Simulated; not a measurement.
**The 1T-ZrS2 bilayer (AA) between two gates**

How do the bands of the 1T-ZrS2 bilayer (AA) follow a displacement field between two gates?

Method: plane-wave DFT, PBE-D3(BJ), built-in PAW (set soft_1); PAW set soft_1, in the first sound run; inputs show where later runs differ.

### 1. The starting structure

The cell holds 6 atoms: 4 S and 2 Zr. Its edges and angles: a = 3.680 Å, b = 3.680 Å, c = 49.602 Å, α = 90.0°, β = 90.0°, γ = 120.0°. Regions: layer 1: 1T-ZrS2, 3 atoms (2 S and 1 Zr); layer 2: 1T-ZrS2, 3 atoms (2 S and 1 Zr). Vacuum lies along c.

### 2. Relaxing the slab

The starting cell is a guess, so the in-plane lattice and the atoms are relaxed first, with the slab cut off from its images along the normal.

input.yaml reads:

```yaml
crystal:
  lattice:
    - [3.68, 0.0, 0.0]
    - [-1.84, 3.1869734859, 0.0]
    - [0.0, 0.0, 49.6016082617]
  atoms:
    - { symbol: S, position: [0.6666666667, 0.3333333333, 0.4062368279] }
    - { symbol: Zr, position: [0.0, 0.0, 0.4379979365] }
    - { symbol: S, position: [0.3333333333, 0.6666666667, 0.4697590451] }
    - { symbol: S, position: [0.6666666667, 0.3333333333, 0.5302409549] }
    - { symbol: Zr, position: [0.0, 0.0, 0.5620020635] }
    - { symbol: S, position: [0.3333333333, 0.6666666667, 0.5937631721] }
  periodic: [true, true, false]
kpoints:
  mp_grid: { grid: [12, 12, 1] }
hamiltonian:
  xc: pbe
  dispersion: d3bj
  pseudopotentials: { kind: paw, paw: { folder: soft_1 } }
scf:
  occupations: { method: fermi_dirac, width: 0.05 }
  convergence: { dr2_threshold: 1.0e-09 }
relax:
  f_tol: 0.004
  max_steps: 90
  cell: {}
output:
  write_potential: true
  write_density: true
  volumetric_format: npy
```

Command:

```bash
$ dft run input.yaml --threads 4 --pin off --max-ram 8192MiB --backend cpu --events-out ev --progress --plain --runs-dir out
```

Numbers of over 12 decimals in the logs are rounded to 6 here.

Log:

```text
Warning: relax.cell: scf.convergence.dr2_threshold = 1e-9 eV is looser than the 1.61051307907e-10 eV advised for a relaxation that steers and ends on the stress (1e-10 eV for each atom of the cell: 6, times the square of relax.cell.stress_2d_tol = 0.05 N/m over 19.3 Å (the atoms' height at the walk's start and 5 Å past either face), 2.590e-2 GPa, over a crystal's default 0.05). What an SCF threshold leaves in a stress goes as its square root, and in the free energy as the threshold itself, and one threshold admits the most on a small cell: [figures from the program's tests cut] Set scf.convergence.dr2_threshold to 1.61051307907e-10 eV or tighter. [rest of the remark cut]
Engine: dft, aarch64-unknown-linux-gnu
Pseudopotentials: kind: paw
Pseudopotential: S, paw, valence charge 6, recommended cutoff 420 eV (normal), soft_1/S.paw
Pseudopotential: Zr, paw, valence charge 12, recommended cutoff 420 eV (normal), soft_1/Zr.paw
Functional definition: PBE
  parameter kappa = 0.804
  parameter beta = 0.066725
  exchange = pbe_x(kappa = kappa, mu = beta*pi^2/3)
  correlation = pbe_c(beta = beta)
Crystal: 6 atoms, lattice volume = 581.731 Å³
Basis set: ecut = 420 eV, 11349 PW (Γ), exchange–correlation on 50×50×720 points (8 copies of the dense FFT grid, shifted against one another)
Bands: 30, of which v1, the nominal top of the filled ones, is band 24 counted from 1 (23 counted from 0)
Symmetry: 12 space group operations
Space group: P-3m1 (ITA 164), of the structure as read, at distance tolerance 8.3e-5 Å
k-points: 19 of 144
Non-local potential: S, projectors of the file, l = 0: 2, l = 1: 2, l = 2: 1
Non-local potential: Zr, projectors of the file, l = 0: 3, l = 1: 2, l = 2: 2, l = 3: 1
PAW form: soft (Blöchl's): semilocal exchange-correlation on the pseudo side does not see the compensation charge
PAW one-centre angular grid: S, 110 points (default); XC on 64 Gauss nodes
PAW one-centre angular grid: Zr, 590 points (default); XC on 64 Gauss nodes
Initial density: superposition of atomic densities (neutral atoms: chi_scale 0, normalization atom)
Initial wavefunctions: pseudopotential atomic-orbital guess
Functional: x = pbe(κ = 0.804, μ = 0.219515), c = pbe(β = 0.066725)
SCF iter   1: F=—  HF=-11988.347536 eV  |F-HF|=—  |Δ(HF+E_count)|=         —  Δρ=2.47e-2  dr2=6.24e0  ethr=3.10e-3  ⟨swp⟩=12.2  Hψ=4249  notcnv=0
preconditioner: auto → Resta (q_TF=auto, 1.800 Å⁻¹)  ε∞=2.3  [insulator: Δε(μ)=1.697 eV  Ē_g=7.785 eV  σ=0.050 eV  W_gap=1.00  n_scr=28 (ndim 8)  ℏωp=8.7 eV  f_vac=0.732  D(μ)=0.00/eV (n_scr^D=0)  ε∞_Penn≈2.3  vacuum switching on, ρ_ref=4.4e-3 e/Å³]
SCF iter   2: F=—  HF=-11986.911753 eV  |F-HF|=—  |Δ(HF+E_count)|=    1.44e0  Δρ=1.13e-2  dr2=1.66e0  ethr=3.10e-3  ⟨swp⟩=4.8  Hψ=1576  notcnv=0  defer=25
SCF iter   3: F=—  HF=-11986.691610 eV  |F-HF|=—  |Δ(HF+E_count)|=   2.20e-1  Δρ=6.22e-3  dr2=2.54e-1  ethr=3.10e-3  ⟨swp⟩=3.6  Hψ=1185  notcnv=0  defer=25
SCF iter   4: F=—  HF=-11986.674269 eV  |F-HF|=—  |Δ(HF+E_count)|=   1.73e-2  Δρ=2.58e-3  dr2=3.44e-2  ethr=5.29e-4  ⟨swp⟩=3.5  Hψ=951  notcnv=0  defer=15
SCF iter   5: F=—  HF=-11986.677034 eV  |F-HF|=—  |Δ(HF+E_count)|=   2.76e-3  Δρ=4.89e-4  dr2=1.50e-3  ethr=7.16e-5  ⟨swp⟩=2.8  Hψ=1187  notcnv=0  defer=15
SCF iter   6: F=—  HF=-11986.677900 eV  |F-HF|=—  |Δ(HF+E_count)|=   8.67e-4  Δρ=2.90e-4  dr2=4.18e-3  ethr=3.12e-6  ⟨swp⟩=3.3  Hψ=1205  notcnv=0  defer=15
SCF iter   7: F=—  HF=-11986.677532 eV  |F-HF|=—  |Δ(HF+E_count)|=   3.69e-4  Δρ=7.22e-5  dr2=7.23e-5  ethr=3.12e-6  ⟨swp⟩=2.4  Hψ=796  notcnv=0  defer=15
SCF iter   8: F=—  HF=-11986.677554 eV  |F-HF|=—  |Δ(HF+E_count)|=   2.25e-5  Δρ=1.62e-5  dr2=1.59e-6  ethr=1.51e-7  ⟨swp⟩=3.4  Hψ=1250  notcnv=0  defer=15
SCF iter   9: F=—  HF=-11986.677601 eV  |F-HF|=—  |Δ(HF+E_count)|=   4.72e-5  Δρ=4.94e-6  dr2=1.35e-7  ethr=3.31e-9  ⟨swp⟩=3.4  Hψ=1303  notcnv=0  defer=15
SCF iter  10: F=—  HF=-11986.677602 eV  |F-HF|=—  |Δ(HF+E_count)|=   4.06e-8  Δρ=8.17e-7  dr2=4.23e-9  ethr=2.81e-10  ⟨swp⟩=3.2  Hψ=1126  notcnv=0  defer=15
SCF iter  11: F=—  HF=-11986.677602 eV  |F-HF|=—  |Δ(HF+E_count)|=   2.90e-9  Δρ=2.50e-7  dr2=1.28e-9  ethr=2.08e-12  ⟨swp⟩=13.5  Hψ=5269  notcnv=0
SCF iter  12: F=-11986.677602 eV  HF=-11986.677602 eV  |F-HF|=3.78e-10  |Δ(HF+E_count)|=  2.24e-10  Δρ=1.52e-7  dr2=4.19e-10  ethr=2.08e-12  ⟨swp⟩=10.9  Hψ=3964  notcnv=0
SCF 1 converged in 12 iterations: F = -11986.677602 eV  dr2 = 4.19e-10
  greatest PAW one-centre occupation: 0.996 electrons in one spin orbital (limit 2), on the Zr atom at site 4 (counted from 0), in its partial waves of l = 0
relax step   1: F+E_penalty+E_count = -11986.67760152 eV  Δ(F+E_penalty+E_count) = +0.000e0 eV  max|allowed force component| = 1.360e0 eV/Å  Δτ_max = 0.0000 Å  P = -7.533 N/m  Ω = 581.731 Å³  fix = [c, alpha, beta]  reactions: c +0.000 N/m  (12 SCF iters, accepted)
Crystal: 6 atoms, lattice volume = 573.105 Å³
Basis set: ecut = 420 eV, 11013 PW (Γ), exchange–correlation on 50×50×720 points (8 copies of the dense FFT grid, shifted against one another)
Initial density: handed on by an earlier stage of this run
Initial wavefunctions: those handed on with the density
iter 1 solved again at ethr=1.23e-3 eV; its pass at ethr=3.10e-3 eV (dr2=5.89e-1 eV) is discarded
SCF iter   1: F=—  HF=-11987.077468 eV  |F-HF|=—  |Δ(HF+E_count)|=         —  Δρ=5.41e-3  dr2=6.65e-1  ethr=1.23e-3  ⟨swp⟩=1.9  Hψ=4931  notcnv=0
preconditioner: auto → Resta (q_TF=auto, 1.805 Å⁻¹)  ε∞=2.5  [insulator: Δε(μ)=1.160 eV  Ē_g=7.181 eV  σ=0.050 eV  W_gap=1.00  n_scr=28 (ndim 8)  ℏωp=8.8 eV  f_vac=0.745  D(μ)=0.00/eV (n_scr^D=0)  ε∞_Penn≈2.5  vacuum switching on, ρ_ref=3.7e-3 e/Å³]
SCF iter   2: F=—  HF=-11986.952702 eV  |F-HF|=—  |Δ(HF+E_count)|=   1.25e-1  Δρ=2.78e-3  dr2=8.73e-2  ethr=1.23e-3  ⟨swp⟩=3.3  Hψ=1078  notcnv=0
SCF iter   3: F=—  HF=-11986.933663 eV  |F-HF|=—  |Δ(HF+E_count)|=   1.90e-2  Δρ=1.01e-3  dr2=7.16e-3  ethr=1.82e-4  ⟨swp⟩=3.8  Hψ=1304  notcnv=0
SCF iter   4: F=—  HF=-11986.932990 eV  |F-HF|=—  |Δ(HF+E_count)|=   6.73e-4  Δρ=4.09e-4  dr2=2.82e-3  ethr=1.49e-5  ⟨swp⟩=3.7  Hψ=1358  notcnv=0
SCF iter   5: F=—  HF=-11986.932804 eV  |F-HF|=—  |Δ(HF+E_count)|=   1.86e-4  Δρ=2.11e-4  dr2=7.20e-4  ethr=5.87e-6  ⟨swp⟩=2.6  Hψ=846  notcnv=0
SCF iter   6: F=—  HF=-11986.932776 eV  |F-HF|=—  |Δ(HF+E_count)|=   2.79e-5  Δρ=7.58e-5  dr2=6.43e-5  ethr=1.50e-6  ⟨swp⟩=2.7  Hψ=877  notcnv=0
SCF iter   7: F=—  HF=-11986.932794 eV  |F-HF|=—  |Δ(HF+E_count)|=   1.82e-5  Δρ=1.74e-5  dr2=3.14e-6  ethr=1.34e-7  ⟨swp⟩=3.1  Hψ=1152  notcnv=0
[...]
SCF iter   2: F=—  HF=-11987.086253 eV  |F-HF|=—  |Δ(HF+E_count)|=   1.81e-2  Δρ=2.73e-3  dr2=1.62e-1  ethr=5.54e-4  ⟨swp⟩=3.7  Hψ=1144  notcnv=0
SCF iter   3: F=—  HF=-11987.070777 eV  |F-HF|=—  |Δ(HF+E_count)|=   1.55e-2  Δρ=2.02e-3  dr2=2.84e-2  ethr=3.37e-4  ⟨swp⟩=3.7  Hψ=1137  notcnv=0
SCF iter   4: F=—  HF=-11987.070833 eV  |F-HF|=—  |Δ(HF+E_count)|=   5.60e-5  Δρ=8.80e-4  dr2=8.38e-3  ethr=5.92e-5  ⟨swp⟩=2.8  Hψ=1084  notcnv=0
SCF iter   5: F=—  HF=-11987.069940 eV  |F-HF|=—  |Δ(HF+E_count)|=   8.93e-4  Δρ=2.48e-4  dr2=2.39e-4  ethr=1.75e-5  ⟨swp⟩=3.2  Hψ=1047  notcnv=0
SCF iter   6: F=—  HF=-11987.070039 eV  |F-HF|=—  |Δ(HF+E_count)|=   9.87e-5  Δρ=7.69e-5  dr2=1.74e-5  ethr=4.97e-7  ⟨swp⟩=3.5  Hψ=1334  notcnv=0
SCF iter   7: F=—  HF=-11987.070066 eV  |F-HF|=—  |Δ(HF+E_count)|=   2.68e-5  Δρ=1.03e-5  dr2=4.81e-7  ethr=3.62e-8  ⟨swp⟩=3.3  Hψ=1235  notcnv=0
SCF iter   8: F=—  HF=-11987.070117 eV  |F-HF|=—  |Δ(HF+E_count)|=   5.12e-5  Δρ=2.65e-6  dr2=3.94e-8  ethr=1.00e-9  ⟨swp⟩=3.5  Hψ=1337  notcnv=0
SCF iter   9: F=—  HF=-11987.070117 eV  |F-HF|=—  |Δ(HF+E_count)|=   5.36e-8  Δρ=5.91e-7  dr2=3.11e-9  ethr=8.21e-11  ⟨swp⟩=3.6  Hψ=1273  notcnv=0
SCF iter  10: F=-11987.070117 eV  HF=-11987.070117 eV  |F-HF|=7.28e-11  |Δ(HF+E_count)|=   1.56e-9  Δρ=1.42e-7  dr2=1.18e-10  ethr=2.08e-12  ⟨swp⟩=12.6  Hψ=4776  notcnv=0
SCF 3 converged in 10 iterations: F = -11987.070117 eV  dr2 = 1.18e-10
relax step   3: F+E_penalty+E_count = -11987.07011700 eV  Δ(F+E_penalty+E_count) = -1.373e-1 eV  max|allowed force component| = 6.888e-2 eV/Å  Δτ_max = 0.1935 Å  P = -0.813 N/m  Ω = 572.719 Å³  energy of the carried Pulay correction = +1.102e-4 eV  fix = [c, alpha, beta]  reactions: c -0.000 N/m  (10 SCF iters, accepted)
[...]
relax step   4: F+E_penalty+E_count = -11987.05632982 eV  Δ(F+E_penalty+E_count) = +1.379e-2 eV  max|allowed force component| = 1.537e-1 eV/Å  Δτ_max = 0.1950 Å  P = +0.022 N/m  Ω = 569.459 Å³  energy of the carried Pulay correction = +1.504e-4 eV  fix = [c, alpha, beta]  (11 SCF iters, rejected (line search))
[...]
relax step   5: F+E_penalty+E_count = -11987.07657786 eV  Δ(F+E_penalty+E_count) = -6.461e-3 eV  max|allowed force component| = 2.075e-2 eV/Å  Δτ_max = 0.0527 Å  P = -0.038 N/m  Ω = 570.082 Å³  energy of the carried Pulay correction = +1.427e-4 eV  fix = [c, alpha, beta]  reactions: c -0.000 N/m  (10 SCF iters, accepted)
[...]
relax step   6: F+E_penalty+E_count = -11987.07733499 eV  Δ(F+E_penalty+E_count) = -7.571e-4 eV  max|allowed force component| = 3.020e-3 eV/Å  Δτ_max = 0.0242 Å  P = +0.026 N/m  Ω = 569.506 Å³  energy of the carried Pulay correction = +1.498e-4 eV  fix = [c, alpha, beta]  reactions: c +0.000 N/m  (9 SCF iters, accepted)
Initial wavefunctions: pseudopotential atomic-orbital guess (no wavefunctions were taken with the density)
iter 1 solved again at ethr=3.18e-7 eV; its pass at ethr=3.10e-3 eV (dr2=1.53e-4 eV) is discarded
SCF iter   1: F=—  HF=-11987.077118 eV  |F-HF|=—  |Δ(HF+E_count)|=         —  Δρ=6.91e-6  dr2=4.87e-8  ethr=3.18e-7  ⟨swp⟩=6.7  Hψ=7025  notcnv=0
eigensolver tolerance schedule: the retry pair's looser diagonalisation over-reported the residual by 3129.64 of it (diagonalisation noise at 0.47 of the residual, at the tolerance the schedule requests for it); recorded, not acted on — ethr = c·dr2/N_el stays at c = 1.0e-1
preconditioner: auto → Resta (q_TF=auto, 1.807 Å⁻¹)  ε∞=2.5  [insulator: Δε(μ)=1.010 eV  Ē_g=7.249 eV  σ=0.050 eV  W_gap=1.00  n_scr=28 (ndim 8)  ℏωp=8.8 eV  f_vac=0.750  D(μ)=0.00/eV (n_scr^D=0)  ε∞_Penn≈2.5  vacuum switching on, ρ_ref=3.8e-3 e/Å³]
SCF iter   2: F=—  HF=-11987.077170 eV  |F-HF|=—  |Δ(HF+E_count)|=   5.21e-5  Δρ=3.76e-6  dr2=3.38e-8  ethr=1.01e-10  ⟨swp⟩=5.2  Hψ=1978  notcnv=0
SCF iter   3: F=—  HF=-11987.077170 eV  |F-HF|=—  |Δ(HF+E_count)|=   1.69e-8  Δρ=2.03e-6  dr2=4.29e-9  ethr=7.04e-11  ⟨swp⟩=2.8  Hψ=933  notcnv=0
SCF iter   4: F=-11987.077170 eV  HF=-11987.077170 eV  |F-HF|=1.33e-9  |Δ(HF+E_count)|=   8.37e-9  Δρ=8.64e-7  dr2=9.58e-10  ethr=2.08e-12  ⟨swp⟩=15.3  Hψ=5698  notcnv=0
SCF 7 converged in 4 iterations: F = -11987.077170 eV  dr2 = 9.58e-10
relax step   7: F+E_penalty+E_count = -11987.07717039 eV  Δ(F+E_penalty+E_count) = +1.646e-4 eV  max|allowed force component| = 3.030e-3 eV/Å  Δτ_max = 0.0000 Å  P = +0.027 N/m  Ω = 569.506 Å³  fix = [c, alpha, beta]  reactions: c +0.000 N/m  stress off target by 2.69e-2 N/m on what of the cell is left free  SCF on the basis re-selected at this cell (its energy is not comparable with the rows above)  (4 SCF iters)
basis re-selected at this cell: Δ(F+E_penalty+E_count) = +1.646e-4 eV, ΔP = +0.001 N/m vs the last step (what re-selecting the basis moved, of the pressure what is left beyond the Pulay correction that the steps carried, after the strain that the cell walked since its last selection, with what the two solves' SCF thresholds leave and, on support functions, any second-order correction that the steps lacked; it is no m [...]
SCF converged after 4 iterations
Free energy (F): -11987.077170 eV
Harris-Foulkes:  -11987.077170 eV  (|F-HF|=1.33e-9)
Internal energy: -11987.077168 eV  (E = F + TS)
E sigma→0 (E₀):  -11987.077169 eV
Entropy (-TS):   -0.000003 eV (-0.000 meV/atom)
Fermi energy:    -5.892102 eV
--- Per-component energies (eV) ---
  E_band       = -971.249998
  E_kinetic    = 1054.550883
  E_local      = -162693.465300  (includes V_loc(G=0)·N_el)
  E_nonlocal   = 283.273850
  E_hartree    = 80654.373542
  E_xc         = -666.808278
  E_vxc        = -698.471232  (∫ρ·V_xc dr)
  E_paw        = -8360.790245  (= ΣΔE_a)
  E_vpaw       = -225.888311  (= ΣTr[D̂ρ^β])
  E_aug_tail   = -0.000048  (compensation charges beyond the density's cutoff)
  E_ewald      = 77743.593542
  E_disp       = -1.805114  (pairwise vdW)
  E_smearing   = -0.000003  (= −TS)
  E_closure    = 0.000000  (closes the sum)
  Σ components = -11987.077170   (vs F -11987.077170, Δ=0.00e0)
--- Forces (eV/Å), atoms counted from 1 ---
  atom   1  S      0.00000000     0.00000000     0.00106257
  atom   2  Zr    -0.00000000    -0.00000000     0.00302988
  atom   3  S     -0.00000000    -0.00000000    -0.00138666
  atom   4  S      0.00000000     0.00000000     0.00138666
  atom   5  Zr     0.00000000     0.00000000    -0.00302988
  atom   6  S     -0.00000000    -0.00000000    -0.00106257
  max |Σ_I F_I| component: 3.70e-17 eV/Å
--- 2D stress c σ (N/m, compression-positive) ---
        0.026857       0.000000      -0.000000
        0.000000       0.026857       0.000000
       -0.000000       0.000000       0.000000
  P = ½ c Tr σ = 0.0269 N/m
--- Band table (eV; the first three rows and the last of 19) ---
  k-point 0: bands = [... 20 lower, -6.4756, -6.4756, -6.3789, -6.3789, -4.7357, -4.7357, -4.7111, -4.7111, ... 2 higher]
  k-point 1: bands = [... 20 lower, -6.8507, -6.6877, -6.6049, -6.5765, -4.6742, -4.6398, -4.4865, -4.4595, ... 2 higher]
  k-point 2: bands = [... 20 lower, -7.0858, -7.0633, -6.9370, -6.5668, -4.7406, -4.7179, -3.9873, -3.9822, ... 2 higher]
  k-point 18: bands = [... 20 lower, -8.1949, -8.1771, -8.1771, -7.8403, -3.9849, -3.9213, -3.3450, -3.3450, ... 2 higher]
  the weakly bound empty levels are not read free of the cell's end (no_gap_told)
--- Relaxed structure (6 steps of the walk, 5 accepted, 1 SCFs on fresh bases) ---
  F+E_penalty+E_count = -11987.07717039 eV   max|allowed force component| = 3.030e-3 eV/Å   (the final SCF, on the basis selected at the relaxed cell)
  cell:  # Å, volume = 569.5061 Å³
    - [3.641128, 0.0, 0]
    - [-1.820564, 3.153310, 0]
    - [0, 0, 49.6016082617]
  atoms:
    - { symbol: S, position: [0.666667, 0.333333, 0.412614] }
    - { symbol: Zr, position: [0, 0, 0.442086] }
    - { symbol: S, position: [0.333333, 0.666667, 0.471504] }
    - { symbol: S, position: [0.666667, 0.333333, 0.528496] }
    - { symbol: Zr, position: [0, 0, 0.557914] }
    - { symbol: S, position: [0.333333, 0.666667, 0.587386] }
```

Elapsed: 38 s, on 4 threads of Arm Neoverse V2, shared host; peak memory 1 GiB.

The steps of the relaxation:

```tsv
step	energy less that of the first step (eV)	largest force component (eV/Å)	volume (Å³)
1	0.0000	1.3603	581.73
2	-0.2552	0.8676	573.11
3	-0.3925	0.0689	572.72
4	-0.3787	0.1537	569.46
5	-0.3990	0.0207	570.08
6	-0.3997	0.0030	569.51
7*	-0.3996	0.0030	569.51
```

Relaxation steps marked * repeat the geometry before them on a plane-wave basis chosen anew for their cell, so energy and pressure can jump there. Relaxation step 4 was tried and not accepted.

Forces are held to the 12 operations that the run works with; a distortion that breaks them can't arise in this run.

```tsv
cell as run	before	after	change
a (Å)	3.680	3.641	-1.1 %
b (Å)	3.680	3.641	-1.1 %
```

The atoms that moved most (Å, along periodic axes as changes of fractional coordinates times the final cell, across vacuum about the mean position):

```tsv
atom	dx	dy	dz	length
S6	0.000	0.000	-0.316	0.316
S1	0.000	0.000	0.316	0.316
Zr2	0.000	0.000	0.203	0.203
Zr5	0.000	0.000	-0.203	0.203
S4	0.000	0.000	-0.087	0.087
S3	0.000	0.000	0.087	0.087
```

Final coordinates:

```xyz
6
Lattice="3.6411 0.0000 0.0000 -1.8206 3.1533 0.0000 0.0000 0.0000 49.6016" Properties=species:S:1:pos:R:3
S     1.8206    1.0511   20.4663
Zr    0.0000    0.0000   21.9282
S     0.0000    2.1022   23.3873
S     1.8206    1.0511   26.2143
Zr    0.0000    0.0000   27.6734
S     0.0000    2.1022   29.1353
```

The lattice constant a goes from 3.680 to 3.641 Å.

(Continued in part 2 of 3.)

[Logs are printed without paths, hosts, clocks, repeated set-up lines and the standing remarks that a program may print on its own settings, such as how far it seeks lower states.]

[Hosts, paths, dates, database ids (printed as entryN), source tags and the programs' standing remarks are cut or masked in the printed files.]

[Maps of the electrostatic potential energy from the program leave out the sawtooth potential of an applied field or a dipole correction, so their vacuum need not be flat; planar profiles and work functions include it.]
